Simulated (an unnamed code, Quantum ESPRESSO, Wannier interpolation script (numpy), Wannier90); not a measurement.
# free-standing square Re monolayer, spacing 2.904 A: intrinsic Hall effects

How large a transverse current does the Berry curvature of free-standing square Re monolayer, spacing 2.904 A drive, and how does it follow the filling?

Main program and level: unnamed code; PBE, plane waves, spinors with spin–orbit coupling; Wannier interpolation.

**1. Set-up**

The cell holds 1 atom: 1 Re. Cell: a = 2.904 Å, b = 2.904 Å, c = 14.000 Å, α = 90.0°, β = 90.0°, γ = 90.0°. model lattice. Vacuum lies along c.

 

**2. SCF on spinors**

Without spin–orbit coupling the anomalous Hall conductivity of a collinear magnet vanishes, so the run uses two-component states. It also sets the energy scale for the windows of the Wannier step. With the coupling on, the direction of the moments lowers the symmetry and decides which components may be finite. A path through the zone is solved too, as a test for the model.

Starting order: parallel moments, majority spin along (0.00, 0.00, 1.00).

File input.yaml:

```yaml
crystal:
  lattice:
    - [2.904, 0.0, 0.0]
    - [0.0, 2.904, 0.0]
    - [0.0, 0.0, 14.0]
  atoms:
    - { symbol: Re, position: [0.0, 0.0, 0.5], spin: 1.0, spin_axis: [0.0, 0.0, 1.0] }
kpoints:
  mp_grid: { grid: [7, 7, 1] }
  band_path:
    path: [[0.0, 0.0, 0.0], [0.0, 0.5, 0.0], [0.5, 0.5, 0.0], [0.0, 0.0, 0.0]]
    npoints: 15
scf:
  occupations: { method: gaussian, width: 0.05 }
  n_extra_bands: 13
  max_iter: 120
hamiltonian:
  xc: pbe
  pseudopotentials: { kind: nc_fr }
magnetization:
  noncollinear: true
  spin_orbit: true
basis:
  ecutwfc: 780.0
output:
  write_bands: true
  eigenvalues: true
checkpoint:
  write: ck
```

The run is started by

```sh
$ dft run input.yaml --threads 2 --pin off --max-ram 6144MiB --backend cpu --events-out ev --progress --plain --runs-dir out
```

Numbers of over 12 decimals in the logs are rounded to 6 here.

Output:

```text
Warning: basis.ecutwfc = 780 eV is below the records' recommended 979.609905 eV, and the density's cutoff is lower with it unless basis.ecutrho_ratio is high enough to keep the records' density cutoff: compare with a run at a higher cutoff
scf.n_extra_bands = 13 over 15 filled bands (N_el = 15.0): the run solves 28 bands
Engine: dft, aarch64-unknown-linux-gnu
Pseudopotentials: kind: nc_fr
Pseudopotential: Re, nc_fr, valence charge 15, recommended cutoff 979.609905 eV (normal), Re.nc_fr.paw (PseudoDojo's, or run here from an input of PseudoDojo's: the run reads no file of this project's for it)
Functional definition: PBE
  parameter kappa = 0.804
  parameter beta = 0.066725
  exchange = pbe_x(kappa = kappa, mu = beta*pi^2/3)
  correlation = pbe_c(beta = beta)
Crystal: 1 atoms, lattice volume = 118.065 Å³
Basis set: ecut = 780 eV, 5863 PW (Γ)
Bands: 28, of which v1, the nominal top of the filled ones, is band 15 counted from 1 (14 counted from 0)
Symmetry: 8 space group operations + 8 with time reversal
Magnetic group: BNS 123.345 (UNI 1005), of the structure as read, at distance tolerance 4.9e-5 Å
k-points: 10 of 49 (time reversal used)
Projection manifold: j_resolved (fully-relativistic pseudo-atomic orbitals)
Non-local potential: Re, projectors of the file, l = 0: 2, l = 1: 4, l = 2: 4, l = 3: 4
Initial density: superposition of atomic densities (neutral atoms: chi_scale 0, normalization atom)
Starting moments: Σ|m| = 1 μB on 1 of 1 site
Initial wavefunctions: pseudopotential atomic-orbital guess
Functional: x = pbe(κ = 0.804, μ = 0.219515), c = pbe(β = 0.066725)
iter 1 solved again at ethr=1.70e-3 eV; its pass at ethr=3.10e-3 eV (dr2=2.56e-1 eV) is discarded
SCF iter   1: F=—  HF=-2361.564239 eV  |F-HF|=—  |Δ(HF+E_count)|=         —  Δρ=2.54e-2  dr2=2.72e-1  dr2_m=1.77e-1  ethr=1.70e-3  |M|=7.74e-1 ∫|m|=7.79e-1 μB  |m|>n=1.3e-1 m-floor=1.3e-1 τ_xc=0.0e0 mc-row=1.3e-1  β_m=0.30  ⟨swp⟩=2.1  Hψ=2215  notcnv=0
preconditioner: auto → none  [metal: Δε(μ)=0.035 eV  Ē_g=6.701 eV  σ=0.050 eV  W_gap=0.35  n_scr=8 (ndim 8)  ℏωp=9.0 eV  f_vac=0.661  D(μ)=5.34/eV (n_scr^D=48)  sad-step TF]
SCF iter   2: F=—  HF=-2361.573490 eV  |F-HF|=—  |Δ(HF+E_count)|=   9.25e-3  Δρ=1.82e-2  dr2=1.47e-1  dr2_m=9.07e-2  ethr=1.70e-3  |M|=8.07e-1 ∫|m|=8.13e-1 μB  |m|>n=4.4e-2 m-floor=4.5e-2 τ_xc=2.6e-3 mc-row=4.5e-2 uncertified=32  β_m=0.30  ⟨swp⟩=1.3  Hψ=291  notcnv=0
SCF iter   3: F=—  HF=-2361.568431 eV  |F-HF|=—  |Δ(HF+E_count)|=   5.06e-3  Δρ=1.25e-2  dr2=8.26e-3  dr2_m=4.23e-2  ethr=9.78e-4  |M|=8.67e-1 ∫|m|=8.71e-1 μB  |m|>n=0.0e0 m-floor=0.0e0 τ_xc=5.1e-3 mc-row=0.0e0 uncertified=15300  β_m=0.30  ⟨swp⟩=3.5  Hψ=527  notcnv=0  defer=3
SCF iter   4: F=—  HF=-2361.580851 eV  |F-HF|=—  |Δ(HF+E_count)|=   1.24e-2  Δρ=9.15e-3  dr2=1.49e-3  dr2_m=2.28e-2  ethr=5.51e-5  |M|=9.06e-1 ∫|m|=9.10e-1 μB  |m|>n=1.4e-2 m-floor=2.9e-2 τ_xc=6.0e-3 mc-row=2.9e-2 uncertified=12208  β_m=1.00  ⟨swp⟩=2.2  Hψ=470  notcnv=0  defer=58
SCF iter   5: F=—  HF=-2361.604251 eV  |F-HF|=—  |Δ(HF+E_count)|=   2.34e-2  Δρ=3.76e-3  dr2=4.90e-4  dr2_m=3.87e-3  ethr=9.92e-6  |M|=9.85e-1 ∫|m|=9.88e-1 μB  |m|>n=0.0e0 m-floor=0.0e0 τ_xc=7.6e-3 mc-row=0.0e0 uncertified=13340  β_m=1.00  ⟨swp⟩=3.0  Hψ=554  notcnv=0  defer=58
SCF iter   6: F=—  HF=-2361.613680 eV  |F-HF|=—  |Δ(HF+E_count)|=   9.43e-3  Δρ=3.75e-3  dr2=1.02e-3  dr2_m=3.98e-3  ethr=3.27e-6  |M|=1.05e0 ∫|m|=1.06e0 μB  |m|>n=0.0e0 m-floor=0.0e0 τ_xc=8.3e-3 mc-row=0.0e0 uncertified=8766  β_m=1.00  ⟨swp⟩=3.3  Hψ=534  notcnv=0  defer=63
SCF iter   7: F=—  HF=-2361.624206 eV  |F-HF|=—  |Δ(HF+E_count)|=   1.05e-2  Δρ=4.77e-3  dr2=1.21e-3  dr2_m=6.84e-3  ethr=3.27e-6  |M|=1.16e0 ∫|m|=1.17e0 μB  |m|>n=3.5e-4 m-floor=3.5e-4 τ_xc=8.5e-3 mc-row=3.5e-4 uncertified=5052  β_m=1.00  ⟨swp⟩=3.4  Hψ=529  notcnv=0  defer=65
SCF iter   8: F=—  HF=-2361.633388 eV  |F-HF|=—  |Δ(HF+E_count)|=   9.18e-3  Δρ=2.20e-3  dr2=5.70e-4  dr2_m=2.15e-3  ethr=3.27e-6  |M|=1.21e0 ∫|m|=1.22e0 μB  |m|>n=0.0e0 m-floor=0.0e0 τ_xc=7.7e-3 mc-row=0.0e0 uncertified=15854  β_m=1.00  ⟨swp⟩=3.3  Hψ=521  notcnv=0  defer=68
SCF iter   9: F=—  HF=-2361.635742 eV  |F-HF|=—  |Δ(HF+E_count)|=   2.35e-3  Δρ=1.15e-3  dr2=6.16e-4  dr2_m=1.04e-3  ethr=3.27e-6  |M|=1.23e0 ∫|m|=1.24e0 μB  |m|>n=0.0e0 m-floor=0.0e0 τ_xc=7.0e-3 mc-row=0.0e0 uncertified=14772  β_m=1.00  ⟨swp⟩=2.0  Hψ=378  notcnv=0  defer=69
[...]
spin-set hold released at iteration 10 (site moments contracting): the magnetisation degrees of freedom join the quasi-Newton model from the next iteration; the mixer history was flushed
[...]
SCF iter  14: F=—  HF=-2361.639354 eV  |F-HF|=—  |Δ(HF+E_count)|=   3.03e-4  Δρ=3.50e-4  dr2=2.28e-5  dr2_m=3.51e-5  ethr=1.01e-7  |M|=1.31e0 ∫|m|=1.33e0 μB  |m|>n=0.0e0 m-floor=0.0e0 τ_xc=2.6e-2 mc-row=0.0e0 uncertified=4136  β_m=0.90  ⟨swp⟩=3.1  Hψ=539  notcnv=0  defer=66
SCF iter  15: F=—  HF=-2361.639438 eV  |F-HF|=—  |Δ(HF+E_count)|=   8.36e-5  Δρ=3.90e-4  dr2=2.78e-5  dr2_m=4.35e-5  ethr=1.01e-7  |M|=1.33e0 ∫|m|=1.35e0 μB  |m|>n=0.0e0 m-floor=0.0e0 τ_xc=2.9e-2 mc-row=0.0e0 uncertified=892  β_m=0.45  ⟨swp⟩=2.1  Hψ=391  notcnv=0  defer=66
SCF iter  16: F=—  HF=-2361.639530 eV  |F-HF|=—  |Δ(HF+E_count)|=   9.18e-5  Δρ=2.92e-4  dr2=2.08e-6  dr2_m=2.48e-5  ethr=1.01e-7  |M|=1.35e0 ∫|m|=1.37e0 μB  |m|>n=0.0e0 m-floor=0.0e0 τ_xc=3.0e-2 mc-row=0.0e0 uncertified=3028  β_m=0.70  ⟨swp⟩=3.6  Hψ=475  notcnv=0  defer=66
SCF iter  17: F=—  HF=-2361.639659 eV  |F-HF|=—  |Δ(HF+E_count)|=   1.29e-4  Δρ=2.34e-4  dr2=4.92e-6  dr2_m=1.66e-5  ethr=1.39e-8  |M|=1.39e0 ∫|m|=1.41e0 μB  |m|>n=0.0e0 m-floor=0.0e0 τ_xc=3.1e-2 mc-row=0.0e0 uncertified=76  β_m=0.44  ⟨swp⟩=3.2  Hψ=538  notcnv=0  defer=66
SCF iter  18: F=—  HF=-2361.639725 eV  |F-HF|=—  |Δ(HF+E_count)|=   6.62e-5  Δρ=1.24e-4  dr2=1.82e-6  dr2_m=4.68e-6  ethr=1.39e-8  |M|=1.43e0 ∫|m|=1.44e0 μB  |m|>n=0.0e0 m-floor=0.0e0 τ_xc=3.4e-2 mc-row=0.0e0 uncertified=448  β_m=0.99  ⟨swp⟩=3.1  Hψ=527  notcnv=0  defer=66
SCF iter  19: F=—  HF=-2361.639728 eV  |F-HF|=—  |Δ(HF+E_count)|=   2.81e-6  Δρ=1.01e-4  dr2=7.29e-7  dr2_m=2.92e-6  ethr=1.21e-8  |M|=1.43e0 ∫|m|=1.44e0 μB  |m|>n=0.0e0 m-floor=0.0e0 τ_xc=3.4e-2 mc-row=0.0e0 uncertified=140  β_m=0.76  ⟨swp⟩=3.2  Hψ=443  notcnv=0  defer=66
SCF iter  20: F=—  HF=-2361.639717 eV  |F-HF|=—  |Δ(HF+E_count)|=   1.09e-5  Δρ=1.86e-4  dr2=8.92e-6  dr2_m=9.98e-6  ethr=4.86e-9  |M|=1.46e0 ∫|m|=1.47e0 μB  |m|>n=0.0e0 m-floor=0.0e0 τ_xc=3.6e-2 mc-row=0.0e0 uncertified=128  β_m=0.76  ⟨swp⟩=4.0  Hψ=598  notcnv=0  defer=66  recentre
SCF iter  21: F=—  HF=-2361.639730 eV  |F-HF|=—  |Δ(HF+E_count)|=   1.37e-5  Δρ=8.44e-5  dr2=6.20e-7  dr2_m=2.03e-6  ethr=4.86e-9  |M|=1.43e0 ∫|m|=1.45e0 μB  |m|>n=0.0e0 m-floor=0.0e0 τ_xc=3.4e-2 mc-row=0.0e0 uncertified=12  β_m=0.71  ⟨swp⟩=4.4  Hψ=634  notcnv=0  defer=66
SCF iter  22: F=—  HF=-2361.639736 eV  |F-HF|=—  |Δ(HF+E_count)|=   5.44e-6  Δρ=2.83e-5  dr2=1.14e-7  dr2_m=2.27e-7  ethr=4.14e-9  |M|=1.44e0 ∫|m|=1.45e0 μB  |m|>n=0.0e0 m-floor=0.0e0 τ_xc=3.5e-2 mc-row=0.0e0  β_m=0.80  ⟨swp⟩=3.6  Hψ=526  notcnv=0  defer=66
SCF iter  23: F=-2361.639736 eV  HF=-2361.639736 eV  |F-HF|=2.46e-10  |Δ(HF+E_count)|=   6.34e-7  Δρ=1.12e-6  dr2=7.71e-10  dr2_m=3.54e-10  ethr=6.67e-10  |M|=1.44e0 ∫|m|=1.46e0 μB  |m|>n=0.0e0 m-floor=0.0e0 τ_xc=3.5e-2 mc-row=0.0e0  ⟨swp⟩=12.5  Hψ=1646  notcnv=0
SCF 1 converged in 23 iterations: F = -2361.639736 eV  dr2 = 7.71e-10
NSCF: frozen V_eff on 46 k-points
SCF converged after 23 iterations
Magnetization: |M| = 1.4393 μB,  M = (+0.0000, +0.0000, +1.4393) μB
Absolute magnetization: 1.4556 μB (∫|m|)
  site 0: m = (+0.0000, -0.0000, +1.0734) μB, |m| = 1.0734 μB  (R = 1.20 Å)
Free energy (F): -2361.639736 eV
Harris-Foulkes:  -2361.639736 eV  (|F-HF|=2.46e-10)
Internal energy: -2361.634619 eV  (E = F + TS)
E sigma→0 (E₀):  -2361.637178 eV
Entropy (-TS):   -0.005118 eV (-5.118 meV/atom)
Fermi energy:    -1.260565 eV
--- Per-component energies (eV) ---
  E_band       = -445.870118
  E_kinetic    = 642.402955
  E_local      = -5705.322428  (includes V_loc(G=0)·N_el)
  E_nonlocal   = 99.119883
  E_hartree    = 2427.676238
  E_xc         = -466.024822
  E_vxc        = -337.421633  (∫ρ·V_xc dr)
  E_ewald      = 640.513555
  E_smearing   = -0.005118  (= −TS)
  E_closure    = 0.000000  (closes the sum)
  Σ components = -2361.639736   (vs F -2361.639736, Δ=0.00e0)
--- Band table (eV; the first three rows and the last of 10) ---
  k-point 0: bands = [... 11 lower, -4.0956, -3.1657, -1.7633, -0.5622, -0.4281, -0.3974, 0.1263, 0.2036, ... 9 higher]
  k-point 1: bands = [... 11 lower, -3.7452, -3.0144, -1.9709, -1.2917, -1.0127, -0.4255, 0.0817, 0.5505, ... 9 higher]
  k-point 2: bands = [... 11 lower, -2.9383, -2.6078, -2.5393, -2.0200, -0.9966, -0.6113, -0.3459, 0.0297, ... 9 higher]
  k-point 9: bands = [... 11 lower, -2.6141, -2.3103, -1.8277, -1.4926, 0.3070, 0.9352, 1.4161, 2.3761, ... 9 higher]
```

Run time: 40 s. Hardware: 2 threads of Arm Neoverse V2, shared host; peak memory 0.78 GiB.

In the SCF lines HF is the Harris–Foulkes energy and dr2 the Hartree energy of the density residual, in eV; the loop may stop once dr2 is under the threshold and the program's other checks hold. Hψ counts applications of the Hamiltonian.

This step gave:

- Fermi energy: -1.261 eV
- magnetization: 1.439 μB

Spin moment about the atom, smooth weight 0.5 Å wide by atom:

| atom | x (μB) | y (μB) | z (μB) | size |
| --- | --- | --- | --- | --- |
| Re1 | 0.000 | 0.000 | 0.879 | 0.879 |

The run ends ferromagnetic, in the typed pattern.

The cutoff lies under the one recommended for these potentials, to save time; total energies need not be converged at it.

**3. Overlaps and projections**

Hall sums need up to millions of k-points, far too many to solve directly. Wannier functions carry the Hamiltonian from a coarse mesh to any point. States in the frozen window are kept exactly on the mesh, and the wide outer window gives the s and p orbitals states to project on.

Trial orbitals: Re 6s, Re 6p and Re 5d (18 spinor functions). The windows are counted from the Fermi energy of the run before: outer to 38.0 eV above it, frozen to 3.0 eV.

input.yaml, the sections that differ from step 2:

```yaml
kpoints:
  mp_grid: { grid: [7, 7, 1] }
checkpoint:
  read: ck
  post_process_only: true
output:
  wannier:
    kmesh: [5, 5, 1]
    projections:
      - { species: Re, l: s, shell: 6 }
      - { species: Re, l: p, shell: 6 }
      - { species: Re, l: d, shell: 5 }
    seedname: w
    disentanglement:
      window: [-7.04, 36.74]
      frozen_window: [-7.04, 1.74]
      conv_tol: 1.0e-07
      mix: 1.0
    minimise: true
    conv_tol: 1.0e-05
    max_iter: 1500
    write_tb: true
    ahc: { kmesh: [15, 15, 1], sigma_tolerance_s_per_cm: 10.0 }
# crystal, scf, hamiltonian, magnetization, basis: as in step 2
```

Output:

```text
[...]
Re: the file doesn't list 6p, so it is added from the neutral free atom
[...]
Crystal: 1 atoms, lattice volume = 118.065 Å³
Basis set: ecut = 780 eV, 5863 PW (Γ)
Bands: 28, of which v1, the nominal top of the filled ones, is band 15 counted from 1 (14 counted from 0)
Symmetry: 8 space group operations + 8 with time reversal
[...]
k-points: 10 of 49 (time reversal used)
Projection manifold: j_resolved (fully-relativistic pseudo-atomic orbitals)
[...]
Stability of the state it starts from, as read at its close in the noncollinear treatment: not read negative (Ritz values of 1 − χ₀K, real part plus size of imaginary part, from 0.067 to 0.26, by its mixing steps under the symmetry group of the SCF that read it)
Starting moments: Σ|m| = 1 μB on 1 of 1 site; this step starts from the density that it was given
[...]
NSCF: frozen V_eff on 10 k-points
SCF 1: post-processed at a frozen density
[...]
WARN: eigensolver did not converge (k=6): 1 band(s) unlocked after 2 eigensolves, warm-restarted (20 sweeps on the last) at ethr=1.63e-12 eV (storage-precision floor; scheduled 1.00e-12 eV) (lowest unlocked band 27, counted from 0; max residual 1.38e-5 eV among the unlocked bands, 1.38e-5 eV over every band; other slots of this pass that fall short are told together in one closing line; warning suppressed until the next SCF loop or pass starts)
the Wannier pass solved 9 of the 25 points of its mesh, and has the states at the others by symmetry: states obtained by the crystal's operations at points that were solved too leave a residual of 3.48e-13 eV (read by the count's bands and the next), within 1.11e-5 eV
[...]
post-processed at a frozen density (a non-self-consistent diagonalisation pass)
Frozen density: held to its close (this run's Kohn–Sham map moves it by 0.986 times the closing residual that it is held to, a close tighter than 2.5e-8 e/Å³ being held as that figure; up to 4 times is held)
Magnetization: |M| = 1.4393 μB,  M = (-0.0000, +0.0000, +1.4393) μB
Absolute magnetization: 1.4556 μB (∫|m|)
  site 0: m = (+0.0000, +0.0000, +1.0734) μB, |m| = 1.0734 μB  (R = 1.20 Å)
Free energy (F): -2361.639736 eV
[...]
Internal energy: -2361.634619 eV  (E = F + TS)
E sigma→0 (E₀):  -2361.637178 eV
Entropy (-TS):   -0.005118 eV (-5.118 meV/atom)
Fermi energy:    -1.260565 eV
[...]
--- Band table (eV; the first three rows and the last of 10) ---
  k-point 0: bands = [... 11 lower, -4.0956, -3.1657, -1.7633, -0.5622, -0.4281, -0.3974, 0.1263, 0.2036, ... 9 higher]
  k-point 1: bands = [... 11 lower, -3.7452, -3.0144, -1.9709, -1.2917, -1.0127, -0.4255, 0.0817, 0.5505, ... 9 higher]
  k-point 2: bands = [... 11 lower, -2.9383, -2.6078, -2.5393, -2.0200, -0.9966, -0.6113, -0.3459, 0.0297, ... 9 higher]
  k-point 9: bands = [... 11 lower, -2.6141, -2.3103, -1.8277, -1.4926, 0.3070, 0.9352, 1.4161, 2.3761, ... 9 higher]
Wannier search: line search 1 of at most 1500: gauge-dependent spread (as the search counts it) 12.3657605 Å², largest recent change 2.5e0 Å² and fall left 6.0e-2 Å² against conv_tol 1.0e-5 Å², 0 stops escaped
WARN: <dir> by an estimate from the overlaps, the levels of the selected subspace lie 0.020 eV from the frozen bands on average, midway between mesh points. Up to 0.02 eV counts as a good interpolation. More projections, another frozen window or a finer output.wannier.kmesh can bring them closer
```

Run time: 3.8 min. Hardware: 2 threads; peak memory 1.8 GiB.

Read from the output:

- gauge-invariant spread: 18.32 Å²
- total spread: 22.77 Å²
- line searches of the spread: 46
- subspace iterations: 94
- mean miss of frozen states between mesh points: 0.02026 eV

w.ahc.toml

```text
mesh = [15, 15, 1]
sigma_tolerance_s_per_cm = 10.0
# the errors of sigma are of its sum over the zone: they say nothing of the Wannier model that is summed
dis_n_iter = 94
dis_converged = true
minimise_n_iter = 46
minimise_converged = true
minimise_end = "settled"
b_vectors_match_mmn = true
fermi_source = "both-meshes"

[[fermi]]
fermi_ev = -1.2836
sigma_source = "wannier-interpolation"
sigma_s_per_cm = [0.0023, -0.0001, -873.3559]

[fermi.scan]
fermi_ev = -1.2836
bz_sum = "stratified"
sigma_s_per_cm = [0.0023, -0.0001, -873.3559]
sigma_error_s_per_cm = [0.0023, 0.0006, 9.9306]
stratified_sigma_s_per_cm = [0.0023, -0.0001, -873.3559]
stratified_standard_error_s_per_cm = [0.0023, 0.0006, 9.9306]
near_crossing_error_s_per_cm = 2.5110
filled_states_min_max = [5, 8]
cells_refined = 1

[fermi.scan.terms_ang2]
omega_bar = [0.0000, 0.0000, 0.0024]
d_a = [-0.0000, 0.0000, 0.0337]
d_d = [0.0000, 0.0000, 4.2000]
```

The run warns that some states missed the solver's threshold; the test on the path below shows whether that reached the model.

(Continued in part 2 of 3.)

[Logs and program files are shortened in this print: banners, set-up blocks, solver, clock and traceback lines can be left out without a mark of their own.]

[Logs are printed without paths, hosts, clocks, repeated set-up lines and the standing remarks that a program may print on its own settings, such as how far it seeks lower states.]

[Hosts, paths, dates, database ids (printed as entryN), source tags and the programs' standing remarks are cut or masked in the printed files.]

[Where a cell is said to come from a database of computed structures, the database is the Materials Project.]

[Lattice constants of own cells that a recipe calls measured were typed without a cited source.]

[This study's Quantum ESPRESSO runs used version 7.5.]
